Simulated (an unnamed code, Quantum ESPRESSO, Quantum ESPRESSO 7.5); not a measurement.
**Charging Pb(111), 4 layers, one monolayer of Li on fcc sites**

Aim: potential against charge for Pb(111), 4 layers, one monolayer of Li on fcc sites facing a metal electrode, and the capacitance that follows.

Method: plane-wave DFT, PBE, GBRV ultrasoft pseudopotentials (geometry by the unnamed code with PAW datasets; geometry under PBE), in Quantum ESPRESSO 7.5.

## 1. The starting structure

The cell holds 5 atoms: 4 Pb and 1 Li. Its edges and angles: a = 3.500 Å, b = 3.500 Å, c = 26.574 Å, α = 90.0°, β = 90.0°, γ = 60.0°. It derives from Pb. Vacuum lies along c.

## 2. Relaxation with the unnamed code

A relaxation in the unnamed code fixes the structure of this slab for the runs on it.

Input file input.yaml:

```yaml
crystal:
  lattice:
    - [3.5001785669, 0.0, 0.0]
    - [1.7500892834, 3.0312435567, 0.0]
    - [0.0, 0.0, 26.5736514975]
  atoms:
    - { symbol: Pb, position: [0.0, 0.0, 0.2935238313] }
    - { symbol: Pb, position: [0.3333333333, 0.3333333333, 0.4010696021] }
    - { symbol: Pb, position: [0.6666666667, 0.6666666667, 0.5086153729] }
    - { symbol: Pb, position: [0.0, 0.0, 0.6161611436] }
    - { symbol: Li, position: [0.3333333333, 0.3333333333, 0.6857927044] }
kpoints:
  mp_grid: { grid: [12, 12, 1] }
hamiltonian:
  xc: pbe
scf:
  occupations: { method: fermi_dirac, width: 0.1 }
  convergence: { dr2_threshold: 1.0e-08 }
efield:
  axis: 3
  dipole_correction: true
  ramp_position: 0.97
  ramp_width: 0.04
relax:
  f_tol: 0.01
  constraints: [{ sites: [0, 1] }]
output:
  write_potential: true
  write_density: true
  volumetric_format: npy
```

Started as:

```bash
> dft run input.yaml --threads 4 --pin off --max-ram 8192MiB --backend cpu --events-out ev --progress --plain --runs-dir out
```

Numbers of over 12 decimals in the logs are rounded to 6 here.

Output:

```text
Engine: dft, aarch64-unknown-linux-gnu
Pseudopotentials: kind: paw
Pseudopotential: Pb, paw, valence charge 14, recommended cutoff 420 eV (normal), Pb.paw
Pseudopotential: Li, paw, valence charge 3, recommended cutoff 420 eV (normal), Li.paw
Functional definition: PBE
  parameter kappa = 0.804
  parameter beta = 0.066725
  exchange = pbe_x(kappa = kappa, mu = beta*pi^2/3)
  correlation = pbe_c(beta = beta)
Crystal: 5 atoms, lattice volume = 281.944 Å³
Basis set: ecut = 420 eV, 5471 PW (Γ), exchange–correlation on 48×48×360 points (8 copies of the dense FFT grid, shifted against one another)
Bands: 36, of which v1, the nominal top of the filled ones, is band 30 counted from 1 (29 counted from 0)
Symmetry: 6 space group operations
Space group: P3m1 (ITA 156), of the structure as read, at distance tolerance 6.6e-5 Å
k-points: 19 of 144 (time reversal used)
Non-local potential: Pb, projectors of the file, l = 0: 2, l = 1: 2, l = 2: 2, l = 3: 2
Non-local potential: Li, projectors of the file, l = 0: 3, l = 1: 2, l = 2: 1
PAW form: soft (Blöchl's): semilocal exchange-correlation on the pseudo side does not see the compensation charge
PAW one-centre angular grid: Pb, 590 points (default); XC on 64 Gauss nodes
PAW one-centre angular grid: Li, 110 points (default); XC on 64 Gauss nodes
Initial density: superposition of atomic densities (neutral atoms: chi_scale 0, normalization atom), corrected by the library's trained network
Initial wavefunctions: pseudopotential atomic-orbital guess
Functional: x = pbe(κ = 0.804, μ = 0.219515), c = pbe(β = 0.066725)
SCF iter   1: F=—  HF=-47829.943039 eV  |F-HF|=—  |Δ(HF+E_count)|=         —  Δρ=2.30e-3  dr2=1.35e0  ethr=1.77e-3  p=0.073 e·Å  D=4.71e-2 V/Å  ΔV_dip=-1.25 eV  dr2_dipole=1.09e0  V_vac-E_F(+/−)=2.59/3.84 eV  ⟨swp⟩=8.7  Hψ=3551  notcnv=0
efield: sawtooth ramp at fractional position 0.9700 (set: `efield.ramp_position`, or a place that a band, a saddle search or an elastic batch's reference lends), width 0.0400; the density the first Hamiltonian is built on has a dipole p = 0.073 e·Å; the dipole correction subtracts the counter field D = 4.71e-2 V/Å, which shifts the + side's vacuum level by -1.25 eV against the − side's; the planar-averaged density in the ramp window peaks in size at 2.5e-5 e/Å³
preconditioner: auto → LDOS  [metal: Δε(μ)=0.186 eV  Ē_g=15.471 eV  σ=0.100 eV  W_gap=0.43  n_scr=34 (ndim 8)  ℏωp=16.7 eV  f_vac=0.476  D(μ)=2.19/eV (n_scr^D=10)  β→1.0]
SCF iter   2: F=—  HF=-47829.906146 eV  |F-HF|=—  |Δ(HF+E_count)|=   3.69e-2  Δρ=8.92e-4  dr2=5.31e-2  ethr=1.77e-3  p=0.049 e·Å  D=3.14e-2 V/Å  ΔV_dip=-0.84 eV  dr2_dipole=5.76e-3  V_vac-E_F(+/−)=2.85/3.68 eV  ⟨swp⟩=1.4  Hψ=863  notcnv=0  defer=3
SCF iter   3: F=—  HF=-47829.903306 eV  |F-HF|=—  |Δ(HF+E_count)|=   2.84e-3  Δρ=4.57e-4  dr2=1.06e-2  ethr=9.01e-5  p=0.044 e·Å  D=2.82e-2 V/Å  ΔV_dip=-0.75 eV  dr2_dipole=9.92e-3  V_vac-E_F(+/−)=2.95/3.70 eV  ⟨swp⟩=1.8  Hψ=723  notcnv=0  defer=4
SCF iter   4: F=—  HF=-47829.903021 eV  |F-HF|=—  |Δ(HF+E_count)|=   2.85e-4  Δρ=2.58e-4  dr2=2.47e-3  ethr=1.80e-5  p=0.040 e·Å  D=2.54e-2 V/Å  ΔV_dip=-0.67 eV  dr2_dipole=1.98e-3  V_vac-E_F(+/−)=3.01/3.69 eV  ⟨swp⟩=1.3  Hψ=725  notcnv=0  defer=4
SCF iter   5: F=—  HF=-47829.902896 eV  |F-HF|=—  |Δ(HF+E_count)|=   1.25e-4  Δρ=4.99e-5  dr2=7.25e-5  ethr=4.19e-6  p=0.037 e·Å  D=2.35e-2 V/Å  ΔV_dip=-0.62 eV  dr2_dipole=3.29e-5  V_vac-E_F(+/−)=3.05/3.68 eV  ⟨swp⟩=1.2  Hψ=687  notcnv=0  defer=4
SCF iter   6: F=—  HF=-47829.902896 eV  |F-HF|=—  |Δ(HF+E_count)|=   5.61e-7  Δρ=3.18e-5  dr2=8.84e-6  ethr=1.23e-7  p=0.034 e·Å  D=2.21e-2 V/Å  ΔV_dip=-0.59 eV  dr2_dipole=4.26e-6  V_vac-E_F(+/−)=3.09/3.67 eV  ⟨swp⟩=2.0  Hψ=833  notcnv=0  defer=4
SCF iter   7: F=—  HF=-47829.902925 eV  |F-HF|=—  |Δ(HF+E_count)|=   2.94e-5  Δρ=2.00e-5  dr2=2.54e-6  ethr=1.50e-8  p=0.034 e·Å  D=2.17e-2 V/Å  ΔV_dip=-0.58 eV  dr2_dipole=1.55e-7  V_vac-E_F(+/−)=3.10/3.67 eV  ⟨swp⟩=2.2  Hψ=1242  notcnv=0  defer=4
SCF iter   8: F=—  HF=-47829.902925 eV  |F-HF|=—  |Δ(HF+E_count)|=   1.58e-7  Δρ=3.60e-6  dr2=9.82e-8  ethr=4.30e-9  p=0.034 e·Å  D=2.16e-2 V/Å  ΔV_dip=-0.57 eV  dr2_dipole=1.37e-8  V_vac-E_F(+/−)=3.10/3.67 eV  ⟨swp⟩=2.0  Hψ=1225  notcnv=0  defer=4
SCF iter   9: F=—  HF=-47829.902925 eV  |F-HF|=—  |Δ(HF+E_count)|=   7.50e-8  Δρ=1.56e-6  dr2=1.44e-8  ethr=1.69e-11  p=0.034 e·Å  D=2.16e-2 V/Å  ΔV_dip=-0.57 eV  dr2_dipole=6.14e-10  V_vac-E_F(+/−)=3.10/3.67 eV  ⟨swp⟩=9.9  Hψ=4773  notcnv=0
SCF iter  10: F=-47829.902925 eV  HF=-47829.902925 eV  |F-HF|=2.11e-10  |Δ(HF+E_count)|=   2.19e-9  Δρ=4.50e-7  dr2=1.12e-9  ethr=1.69e-11  p=0.034 e·Å  D=2.16e-2 V/Å  ΔV_dip=-0.57 eV  dr2_dipole=1.66e-10  V_vac-E_F(+/−)=3.10/3.67 eV  ⟨swp⟩=8.9  Hψ=4393  notcnv=0
SCF 1 converged in 10 iterations: F = -47829.902925 eV  dr2 = 1.12e-9
  greatest PAW one-centre occupation: 1.000 electrons in one spin orbital (limit 2), on the Li atom at site 4 (counted from 0), in its partial waves of l = 0
relax step   1: F+E_penalty+E_count = -47829.90292481 eV  Δ(F+E_penalty+E_count) = +0.000e0 eV  max|allowed force component| = 7.202e-1 eV/Å  Δτ_max = 0.0000 Å  (10 SCF iters, accepted)
Initial density: handed on by an earlier stage of this run
Initial wavefunctions: those handed on with the density
iter 1 solved again at ethr=4.75e-4 eV; its pass at ethr=3.10e-3 eV (dr2=2.80e-1 eV) is discarded
SCF iter   1: F=—  HF=-47830.031153 eV  |F-HF|=—  |Δ(HF+E_count)|=         —  Δρ=2.37e-3  dr2=2.22e-1  ethr=4.75e-4  p=0.034 e·Å  D=2.16e-2 V/Å  ΔV_dip=-0.57 eV  dr2_dipole=5.08e-2  V_vac-E_F(+/−)=3.08/3.65 eV  ⟨swp⟩=1.1  Hψ=2663  notcnv=0  defer=3
efield: sawtooth ramp at fractional position 0.9700 (set: `efield.ramp_position`, or a place that a band, a saddle search or an elastic batch's reference lends), width 0.0400; the density the first Hamiltonian is built on has a dipole p = 0.034 e·Å; the dipole correction subtracts the counter field D = 2.16e-2 V/Å, which shifts the + side's vacuum level by -0.57 eV against the − side's; the planar-averaged density in the ramp window peaks in size at 2.4e-6 e/Å³
preconditioner: auto → LDOS  [metal: Δε(μ)=0.105 eV  Ē_g=15.525 eV  σ=0.100 eV  W_gap=0.25  n_scr=34 (ndim 8)  ℏωp=16.7 eV  f_vac=0.465  D(μ)=2.39/eV (n_scr^D=10)  β→1.0]
SCF iter   2: F=—  HF=-47830.013601 eV  |F-HF|=—  |Δ(HF+E_count)|=   1.76e-2  Δρ=1.27e-3  dr2=6.19e-2  ethr=3.76e-4  p=0.030 e·Å  D=1.91e-2 V/Å  ΔV_dip=-0.51 eV  dr2_dipole=3.46e-2  V_vac-E_F(+/−)=3.22/3.72 eV  ⟨swp⟩=2.3  Hψ=860  notcnv=0  defer=3
[...]
SCF iter   7: F=—  HF=-47830.041894 eV  |F-HF|=—  |Δ(HF+E_count)|=   2.84e-5  Δρ=6.94e-6  dr2=2.02e-7  ethr=5.67e-9  p=0.025 e·Å  D=1.62e-2 V/Å  ΔV_dip=-0.43 eV  dr2_dipole=1.21e-7  V_vac-E_F(+/−)=3.28/3.71 eV  ⟨swp⟩=2.0  Hψ=1233  notcnv=0  defer=2
SCF iter   8: F=—  HF=-47830.041894 eV  |F-HF|=—  |Δ(HF+E_count)|=   1.74e-7  Δρ=2.33e-6  dr2=3.03e-8  ethr=1.93e-10  p=0.025 e·Å  D=1.63e-2 V/Å  ΔV_dip=-0.43 eV  dr2_dipole=2.87e-9  V_vac-E_F(+/−)=3.27/3.71 eV  ⟨swp⟩=2.4  Hψ=1246  notcnv=0  defer=2
SCF iter   9: F=-47830.041894 eV  HF=-47830.041894 eV  |F-HF|=4.44e-10  |Δ(HF+E_count)|=   3.17e-9  Δρ=6.36e-7  dr2=2.12e-9  ethr=9.55e-12  p=0.025 e·Å  D=1.63e-2 V/Å  ΔV_dip=-0.43 eV  dr2_dipole=6.27e-11  V_vac-E_F(+/−)=3.27/3.71 eV  ⟨swp⟩=9.3  Hψ=4606  notcnv=0
SCF 3 converged in 9 iterations: F = -47830.041894 eV  dr2 = 2.12e-9
relax step   3: F+E_penalty+E_count = -47830.04189402 eV  Δ(F+E_penalty+E_count) = -2.958e-2 eV  max|allowed force component| = 8.405e-2 eV/Å  Δτ_max = 0.2000 Å  (9 SCF iters, accepted)
[...]
relax step   4: F+E_penalty+E_count = -47830.05181938 eV  Δ(F+E_penalty+E_count) = -9.925e-3 eV  max|allowed force component| = 3.143e-2 eV/Å  Δτ_max = 0.1647 Å  (9 SCF iters, accepted)
SCF iter   1: F=—  HF=-47830.053358 eV  |F-HF|=—  |Δ(HF+E_count)|=         —  Δρ=6.06e-4  dr2=5.57e-3  ethr=1.25e-4  p=0.025 e·Å  D=1.59e-2 V/Å  ΔV_dip=-0.42 eV  dr2_dipole=6.19e-4  V_vac-E_F(+/−)=3.30/3.72 eV  ⟨swp⟩=4.2  Hψ=1656  notcnv=0  defer=3
efield: sawtooth ramp at fractional position 0.9700 (set: `efield.ramp_position`, or a place that a band, a saddle search or an elastic batch's reference lends), width 0.0400; the density the first Hamiltonian is built on has a dipole p = 0.025 e·Å; the dipole correction subtracts the counter field D = 1.59e-2 V/Å, which shifts the + side's vacuum level by -0.42 eV against the − side's; the planar-averaged density in the ramp window peaks in size at 3.9e-6 e/Å³
preconditioner: auto → LDOS  [metal: Δε(μ)=0.088 eV  Ē_g=15.470 eV  σ=0.100 eV  W_gap=0.21  n_scr=34 (ndim 8)  ℏωp=16.7 eV  f_vac=0.448  D(μ)=2.48/eV (n_scr^D=10)  β→1.0]
SCF iter   2: F=—  HF=-47830.052940 eV  |F-HF|=—  |Δ(HF+E_count)|=   4.18e-4  Δρ=3.43e-4  dr2=8.27e-3  ethr=9.44e-6  p=0.025 e·Å  D=1.63e-2 V/Å  ΔV_dip=-0.43 eV  dr2_dipole=5.62e-3  V_vac-E_F(+/−)=3.30/3.73 eV  ⟨swp⟩=2.1  Hψ=1041  notcnv=0  defer=4
SCF iter   3: F=—  HF=-47830.052677 eV  |F-HF|=—  |Δ(HF+E_count)|=   2.64e-4  Δρ=1.02e-4  dr2=1.37e-3  ethr=9.44e-6  p=0.025 e·Å  D=1.60e-2 V/Å  ΔV_dip=-0.43 eV  dr2_dipole=9.87e-4  V_vac-E_F(+/−)=3.30/3.73 eV  ⟨swp⟩=1.0  Hψ=677  notcnv=0  defer=4
SCF iter   4: F=—  HF=-47830.052658 eV  |F-HF|=—  |Δ(HF+E_count)|=   1.91e-5  Δρ=9.82e-5  dr2=5.30e-5  ethr=2.31e-6  p=0.025 e·Å  D=1.58e-2 V/Å  ΔV_dip=-0.42 eV  dr2_dipole=2.30e-5  V_vac-E_F(+/−)=3.30/3.72 eV  ⟨swp⟩=1.0  Hψ=677  notcnv=0  defer=4
SCF iter   5: F=—  HF=-47830.052623 eV  |F-HF|=—  |Δ(HF+E_count)|=   3.46e-5  Δρ=1.24e-5  dr2=5.42e-6  ethr=8.99e-8  p=0.025 e·Å  D=1.59e-2 V/Å  ΔV_dip=-0.42 eV  dr2_dipole=4.48e-6  V_vac-E_F(+/−)=3.30/3.72 eV  ⟨swp⟩=2.1  Hψ=1018  notcnv=0  defer=4
SCF iter   6: F=—  HF=-47830.052659 eV  |F-HF|=—  |Δ(HF+E_count)|=   3.59e-5  Δρ=9.55e-6  dr2=9.12e-7  ethr=9.19e-9  p=0.025 e·Å  D=1.61e-2 V/Å  ΔV_dip=-0.43 eV  dr2_dipole=2.33e-8  V_vac-E_F(+/−)=3.29/3.72 eV  ⟨swp⟩=2.0  Hψ=928  notcnv=0  defer=3
SCF iter   7: F=—  HF=-47830.052659 eV  |F-HF|=—  |Δ(HF+E_count)|=   1.04e-8  Δρ=4.66e-6  dr2=3.74e-7  ethr=1.55e-9  p=0.025 e·Å  D=1.61e-2 V/Å  ΔV_dip=-0.43 eV  dr2_dipole=1.55e-7  V_vac-E_F(+/−)=3.29/3.72 eV  ⟨swp⟩=2.1  Hψ=1227  notcnv=0  defer=3
SCF iter   8: F=—  HF=-47830.052659 eV  |F-HF|=—  |Δ(HF+E_count)|=   2.62e-8  Δρ=8.83e-7  dr2=1.51e-8  ethr=6.34e-10  p=0.025 e·Å  D=1.61e-2 V/Å  ΔV_dip=-0.43 eV  dr2_dipole=7.23e-9  V_vac-E_F(+/−)=3.29/3.72 eV  ⟨swp⟩=2.3  Hψ=1201  notcnv=0  defer=3
SCF iter   9: F=-47830.052659 eV  HF=-47830.052659 eV  |F-HF|=2.73e-9  |Δ(HF+E_count)|=  4.37e-10  Δρ=3.32e-7  dr2=2.19e-9  ethr=1.69e-11  p=0.025 e·Å  D=1.61e-2 V/Å  ΔV_dip=-0.43 eV  dr2_dipole=1.95e-9  V_vac-E_F(+/−)=3.29/3.72 eV  ⟨swp⟩=8.9  Hψ=4286  notcnv=0
SCF 5 converged in 9 iterations: F = -47830.052659 eV  dr2 = 2.19e-9
relax step   5: F+E_penalty+E_count = -47830.05265908 eV  Δ(F+E_penalty+E_count) = -8.397e-4 eV  max|allowed force component| = 5.286e-3 eV/Å  Δτ_max = 0.0534 Å  (9 SCF iters, accepted)
NSCF: frozen V_eff on 19 k-points
the band table was solved once a step of the walk had ended and its energy, with any forces and stress, was formed, with the checks that follow a solve (3243 applications of the Hamiltonian). They found nothing against the state; the energy, forces and stress were not computed again (output.eigenvalues in the input reference)
WARN: The output density's exchange-correlation potential varies sharply where the density is thin. Do not read a vacuum level from v_tot or v_xc, or from such a field of the output density. On a cell that repeats whose density bears no net charge and no dipole along the vacuum's axis use v_es (v_loc + v_h of the components); under efield.dipole_correction with no amplitude use v_es + v_field, which holds any externa [...]
SCF converged after 9 iterations
Free energy (F): -47830.052659 eV
Harris-Foulkes:  -47830.052659 eV  (|F-HF|=2.73e-9)
Internal energy: -47829.966835 eV  (E = F + TS)
E sigma→0 (E₀):  -47830.009747 eV
Entropy (-TS):   -0.085824 eV (-17.165 meV/atom)
Fermi energy:    3.108011 eV
Dipole field:    D = 0.016182 V/Å  (p = 0.025213 e·Å, saw-weighted, corrected)
Work function:   Φ+ = 3.2896 eV   Φ− = 3.7196 eV
Levels:          The Fermi level and band energies are counted from a zero that moves with the ramp; work functions are not
--- Per-component energies (eV) ---
  E_band       = -671.940110
  E_kinetic    = 1175.456812
  E_local      = -42532.561135  (includes V_loc(G=0)·N_el)
  E_nonlocal   = 1364.759388
  E_hartree    = 20606.845474
  E_xc         = -891.942067
  E_vxc        = -541.308607  (∫ρ·V_xc dr)
  E_paw        = -41643.696457  (= ΣΔE_a)
  E_vpaw       = -1352.458921  (= ΣTr[D̂ρ^β])
  E_aug_tail   = 0.000206  (compensation charges beyond the density's cutoff)
  E_efield     = 0.000204  (sawtooth field / dipole correction)
  E_vefield    = 0.486853  (∫n·V_field dr)
  E_ewald      = 14091.170739
  E_smearing   = -0.085824  (= −TS)
  E_closure    = -0.000000  (closes the sum)
  Σ components = -47830.052659   (vs F -47830.052659, Δ=0.00e0)
--- Forces (eV/Å), atoms counted from 1 ---
  atom   1  Pb     0.00000000     0.00000000     0.05953143
  atom   2  Pb     0.00000000    -0.00000000    -0.05917765
  atom   3  Pb     0.00000000     0.00000000     0.00044432
  atom   4  Pb    -0.00000000    -0.00000000    -0.00528616
  atom   5  Li     0.00000000     0.00000000     0.00448708
  max |Σ_I F_I| component: 9.81e-7 eV/Å
--- Band table (eV; the first three rows and the last of 19) ---
  k-point 0: bands = [... 26 lower, 0.8946, 2.5149, 3.9764, 5.7969, 6.4665, 6.8650, 8.1256, 8.7742, ... 2 higher]
  k-point 1: bands = [... 26 lower, 1.0006, 2.6142, 4.0622, 5.8839, 6.5564, 6.9493, 7.6319, 7.9685, ... 2 higher]
  k-point 2: bands = [... 26 lower, 1.3045, 2.8942, 4.2260, 5.4921, 5.6860, 6.2262, 6.6961, 6.8854, ... 2 higher]
  k-point 18: bands = [... 26 lower, 0.8427, 0.9630, 1.5015, 1.5679, 2.0180, 2.4981, 2.6427, 4.2214, ... 2 higher]
--- Relaxed structure (5 steps of the walk, 5 accepted, 0 SCFs on fresh bases) ---
  F+E_penalty+E_count = -47830.05265908 eV   max|allowed force component| = 5.286e-3 eV/Å
  atoms:
    - { symbol: Pb, position: [-1.4802973661453342e-17, -1.4802973661453342e-17, 0.2935238313] }
    - { symbol: Pb, position: [0.333333, 0.333333, 0.4010696021] }
    - { symbol: Pb, position: [0.666667, 0.666667, 0.514368] }
    - { symbol: Pb, position: [-1.4802973661453336e-17, -1.4802973661453345e-17, 0.623337] }
    - { symbol: Li, position: [0.333333, 0.333333, 0.708854] }
```

It took 24 s on 4 threads of Arm Neoverse V1, shared host; peak memory 0.61 GiB; 92 s of CPU time.

Relaxation path:

```
step  energy less that of the first step (eV)  largest force component (eV/Å)
   1                                   0.0000                          0.7202
   2                                  -0.1094                          0.1646
   3                                  -0.1390                          0.0841
   4                                  -0.1489                          0.0314
   5                                  -0.1497                          0.0053
```

The atoms that moved most (Å):

```
atom     dx     dy     dz  length
 Li5  0.000  0.000  0.613   0.613
 Pb4  0.000  0.000  0.191   0.191
 Pb3  0.000  0.000  0.153   0.153
```

The relaxed structure:

```cif
data_structure
_symmetry_space_group_name_H-M 'P 1'
_symmetry_Int_Tables_number 1
_cell_length_a 3.5002
_cell_length_b 3.5002
_cell_length_c 26.5737
_cell_angle_alpha 90.000
_cell_angle_beta 90.000
_cell_angle_gamma 60.000
_cell_volume 281.94
loop_
_atom_site_label
_atom_site_type_symbol
_atom_site_fract_x
_atom_site_fract_y
_atom_site_fract_z
_atom_site_occupancy
Pb1 Pb 0.00000 0.00000 0.29352 1
Pb2 Pb 0.33333 0.33333 0.40107 1
Pb3 Pb 0.66667 0.66667 0.51437 1
Pb4 Pb 0.00000 0.00000 0.62334 1
Li5 Li 0.33333 0.33333 0.70885 1
```

The relaxation lowers the energy by 30 meV an atom. Held were the atoms numbered 1 and 2; the forces quoted are those on the free ones.

Numbers from this step:

| Quantity | Value |
| --- | --- |
| free energy | -47830.0527 eV |
| energy at zero smearing | -47830.0097 eV |
| smearing term TS | 0.08582 eV |
| Fermi energy | 3.108 eV |
| symmetry operations | 6 |
| work function of the upper face | 3.290 eV |
| work function of the lower face | 3.720 eV |
| dipole along the normal | 0.02521 e·Å |

(Continued in part 2 of 5.)

[Logs are printed without paths, hosts, clocks, repeated set-up lines and the standing remarks that a program may print on its own settings, such as how far it seeks lower states.]

[Hosts, paths, dates, database ids (printed as entryN), source tags and the programs' standing remarks are cut or masked in the printed files.]

[Maps of the electrostatic potential energy from the unnamed code leave out the sawtooth potential of an applied field or a dipole correction, so their vacuum need not be flat; planar profiles and work functions include it.]
